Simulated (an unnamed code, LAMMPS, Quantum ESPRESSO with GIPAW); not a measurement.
# NMR parameters of a model of aluminosilicate glass, Si6Al4BaO19, part 3 of 3

LAMMPS, the unnamed code and Quantum ESPRESSO with GIPAW; PBE.

So far. Step 3 (Electric field gradients): The largest coupling is 75.1 MHz, on Ba11 (Ba[6]).

## (6) NMR parameters atom by atom

A spectrum shows classes of sites and no single atoms, so each atom is labelled by its neighbours.

To turn shieldings into shifts, lines fitted to measured solids are used. 29Si: δ = (307.6 − σ) / 1.246, zero at TMS, fitted to 11 measured sites in Al2Si2O5(OH)4, Al2SiO5, BaSiO3, Li2Si2O5, LiAlSi2O6, Mg3Si4O10(OH)2, Na2Si2O5, SiO2 and SrLi2SiO4 and others, with a scatter of 1.4 ppm (standard error over the points kept); 27Al: δ = (560.1 − σ) / 0.902, zero at aqueous Al3+, fitted to 7 measured sites in Al2O3, Al2PO4(OH)3, Al2SiO5, AlOOH, AlPO4 and Na2Al2B2O7, with a scatter of 4.0 ppm (standard error over the points kept). Those crystals were relaxed in atoms and cell by the unnamed code on the PAW set used for this model (soft_1). The σ that goes into the lines is σ_iso plus the shape term of a spherical sample, 7.9 ppm here. The silicon line rests on four-coordinate oxides alone. Of the shifts, some of 27Al (fitted from 12.6 to 70.3 ppm) lie beyond the fitted range, where the error can exceed the scatter.

The shieldings hold no macroscopic shape term. Neighbours count within bond cut-offs, each next neighbour once, also across a shared edge; Qn counts bridges to any network cation, and angles are those at anions between two network cations; modifiers count anions within a fixed reach (Li 2.6, Na and Ca 3.0, Sr 3.2, Ba 3.4, K 3.45 Å to O), and bonds to H stay out of an anion's mean; (×n) marks like atoms. Qn is a tetrahedron with n bridging anions; a number in brackets is a coordination number. C_Q is for 27Al, 17O and 137Ba.

```
atom      surroundings                                                   further  mean bond (Å)  bridge angle (°)  σ_iso (ppm)  span (ppm)  δ_iso (ppm)  C_Q (MHz)   η_Q
 Si1                Q4                  next 3 Al, 2 Si (an anion bridges three)          1.641               150        425.5        71.3       -100.9          -     -
 Si2                Q4                                           next 1 Al, 3 Si          1.640               137        422.6        55.2        -98.6          -     -
 Si3                Q4                  next 2 Al, 3 Si (an anion bridges three)          1.645               141        420.6        11.1        -97.0          -     -
 Si4                Q4                                           next 2 Al, 2 Si          1.637               140        419.9        59.8        -96.4          -     -
 Si5                Q4                                                 next 4 Si          1.628               144        429.5        52.6       -104.2          -     -
 Si6                Q4                                           next 2 Al, 2 Si          1.640               140        420.8        81.9        -97.2          -     -
 Al7             Al[4]  next 2 Al, 3 Si (an anion bridges three) (a shared edge)          1.830               148        501.6       136.1         56.1      17.95  0.72
 Al8             Al[4]                                           next 2 Al, 2 Si          1.766               127        485.1        23.8         74.3       6.20  0.82
 Al9             Al[4]  next 2 Al, 3 Si (an anion bridges three) (a shared edge)          1.795               138        490.1       100.4         68.8      18.91  0.48
Al10             Al[4]                                           next 2 Al, 2 Si          1.763               129        484.3        52.0         75.2      -5.96  0.67
Ba11             Ba[6]                                                         -          2.832                 -         5332         271            -      -75.1  0.63
 O12  bridging Al-O-Si                                                         -          1.705               119        196.1        43.0            -      -4.13  0.42
 O13  bridging Si-O-Si                                                 near 1 Ba          1.666               147        179.0        50.5            -      -6.19  0.46
 O14   O on 3 (AlAlSi)                                                         -          1.868                 -        192.3        79.9            -       4.74  0.76
 O15  bridging Si-O-Si                                                         -          1.649               127        188.7        56.2            -      -5.90  0.49
 O16  bridging Si-O-Si                                                         -          1.626               143        189.5        68.3            -      -6.20  0.23
 O17  bridging Al-O-Si                                                         -          1.680               150        200.7        66.6            -      -4.75  0.42
 O18   O on 3 (AlAlSi)                                                         -          1.814                 -        189.6        79.1            -       4.83  0.97
 O19  bridging Si-O-Si                                                         -          1.635               148        210.5        89.3            -      -6.38  0.22
 O20  bridging Al-O-Si                                                         -          1.648               153        207.8        71.9            -      -5.06  0.39
 O21  bridging Al-O-Al                                                 near 1 Ba          1.749               114        164.6        62.2            -       1.87  0.59
 O22  bridging Si-O-Si                                                         -          1.644               154        205.0        83.4            -      -6.64  0.07
 O23  bridging Al-O-Si                                                 near 1 Ba          1.710               122        186.1        55.6            -      -3.92  0.69
 O24  bridging Al-O-Al                                                         -          1.706               147        216.4        51.0            -      -3.41  0.28
 O25  bridging Si-O-Si                                                         -          1.655               128        199.8        71.5            -      -5.69  0.48
 O26  bridging Al-O-Al                                                 near 1 Ba          1.737               124        166.7        54.6            -       2.87  0.64
 O27  bridging Si-O-Si                                                         -          1.611               177        193.6        76.9            -      -6.41  0.03
 O28  bridging Al-O-Si                                                         -          1.663               149        218.0        86.7            -      -5.43  0.23
 O29  bridging Al-O-Si                                                 near 1 Ba          1.696               134        153.6        78.3            -      -3.47  0.56
 O30  bridging Si-O-Si                                                 near 1 Ba          1.671               121        184.6        54.5            -      -5.15  0.73
```

Gathered by surroundings (P_Q = |C_Q| (1 + η²/3)^½):

```csv
nucleus,surroundings,atoms,scale,mean (ppm),range (ppm),mean P_Q (MHz)
29Si,Q4,6,δ_iso,-99.1,-104.2 to -96.4,-
27Al,Al[4],4,δ_iso,68.6,56.1 to 75.2,13.08
17O,bridging Al-O-Al,3,σ_iso,182.6,164.6 to 216.4,2.83
17O,O on 3 (AlAlSi),2,σ_iso,191.0,189.6 to 192.3,5.36
17O,bridging Al-O-Si,6,σ_iso,193.7,153.6 to 218.0,4.61
17O,bridging Si-O-Si,8,σ_iso,193.8,179.0 to 210.5,6.22
137Ba,Ba[6],1,σ_iso,5332,-,79.87
```

Simulated spectrum: 29Si MAS at 15 kHz, 18.8 T (159.2 MHz), lines broadened by 2 ppm; rigid lattice, with dipolar and J couplings left out.

(δ (ppm), intensity): (-88.1, 0.00), (-88.8, 0.00), (-89.5, 0.01), (-90.2, 0.01), (-90.9, 0.01), (-91.6, 0.01), (-92.3, 0.01), (-93.0, 0.02), (-93.7, 0.03), (-94.4, 0.06), (-95.1, 0.18), (-95.8, 0.49), (-96.5, 0.88), (-97.0, 1.00), (-97.2, 0.98), (-97.9, 0.75), (-98.6, 0.54), (-99.3, 0.36), (-100.0, 0.30), (-100.7, 0.36), (-100.9, 0.37), (-101.4, 0.32), (-102.1, 0.18), (-102.8, 0.15), (-103.5, 0.26), (-104.2, 0.35), (-104.9, 0.25), (-105.6, 0.10), (-106.3, 0.03), (-107.0, 0.01), (-107.7, 0.01), (-108.4, 0.01), (-109.0, 0.00), (-109.7, 0.00), (-110.4, 0.00), (-111.1, 0.00), (-111.8, 0.00), (-112.5, 0.00)

Well-separated maxima, weaker and overlapping ones left out (ppm: height): -97.0: 1.00, -100.9: 0.37, -104.2: 0.35.

## (7) Outcome

```yaml
non_bridging_anions_per_network_cation: 0.00
29si_in_q4: 6 atoms, mean δ_iso -99.1 ppm
27al_al_with_4_neighbours: 4 atoms, mean δ_iso 68.6 ppm, mean P_Q 13.08 MHz
17o_bridging_al_o_al: 3 atoms, mean σ_iso 182.6 ppm, mean P_Q 2.83 MHz
17o_o_on_3_alalsi: 2 atoms, mean σ_iso 191.0 ppm, mean P_Q 5.36 MHz
17o_bridging_al_o_si: 6 atoms, mean σ_iso 193.7 ppm, mean P_Q 4.61 MHz
17o_bridging_si_o_si: 8 atoms, mean σ_iso 193.8 ppm, mean P_Q 6.22 MHz
137ba_ba_with_6_neighbours: 1 atom, mean σ_iso 5332 ppm, mean P_Q 79.87 MHz
```

The 30 atoms fall into 7 classes of surroundings; 29Si covers δ_iso -104.2 to -96.4 ppm over Q4. Al-O-Si bridges have a mean P_Q of 4.6 MHz and Si-O-Si bridges 6.2 MHz, the drop that parts them in ¹⁷O MQMAS. The cell grew by 10.1 % in volume. A cell this small, quenched at 100 K/ps, samples local units but gives no reliable shares of them. Strain and the lack of motion tend to raise the couplings of tetrahedral and modifier sites above measured ones. In tests on four oxide crystals this set-up gave field gradients 4 to 9 % above those of a second PAW code at oxygen, and 6 % below at Al in corundum. Spin-orbit coupling is missing, which matters for the heavy atoms and their light neighbours. Semilocal functionals place the empty d states of Ba too low, which deshields neighbouring O and F too much. The k mesh (2×2×2, shifted) is coarse and was not converged for this cell.

Measured cost of this study's runs, whether or not they are used above (BaAl4Si6O19, 30 atoms), on shared hosts:

| program | run | level | k-mesh | cutoff | hardware | wall time |
| --- | --- | --- | --- | --- | --- | --- |
| LAMMPS | dynamics of 53833 steps in all | – | – | – | 1 thread of Intel Xeon at 2.30GHz | – |
| unnamed code | cell relaxation | PBE | 2×2×2 | 420 eV | 4 threads of Arm Neoverse V2 | 89 s |
| unnamed code | SCF and fields at the nuclei | PBE | 2×2×2 | 420 eV | 4 threads of Arm Neoverse V2 | 11 s |
| Quantum ESPRESSO's pw.x | SCF | PBE | 2×2×2 | 50 Ry | 4 MPI ranks of Arm Neoverse V2 | – |
| Quantum ESPRESSO's gipaw.x | NMR shieldings | PBE | 2×2×2 | 50 Ry | 4 MPI ranks of Arm Neoverse V2 | – |

Each time is that of one step. Some steps read the files of earlier runs, which need not all be listed here.

[Banner, clock, file and message-heading lines were taken out of the pw.x and gipaw.x logs.]

[Logs are printed without paths, hosts, clocks, repeated set-up lines and the standing remarks that a program may print on its own settings, such as how far it seeks lower states.]

[Hosts, paths, dates, database ids (printed as entryN), source tags and the programs' standing remarks are cut or masked in the printed files.]

[Where a shifted k mesh is named, it is that of the shielding runs; field gradients and relaxations by the unnamed code can have run on the unshifted mesh.]

[This study's Quantum ESPRESSO runs used a patched development version (8.0dev).]
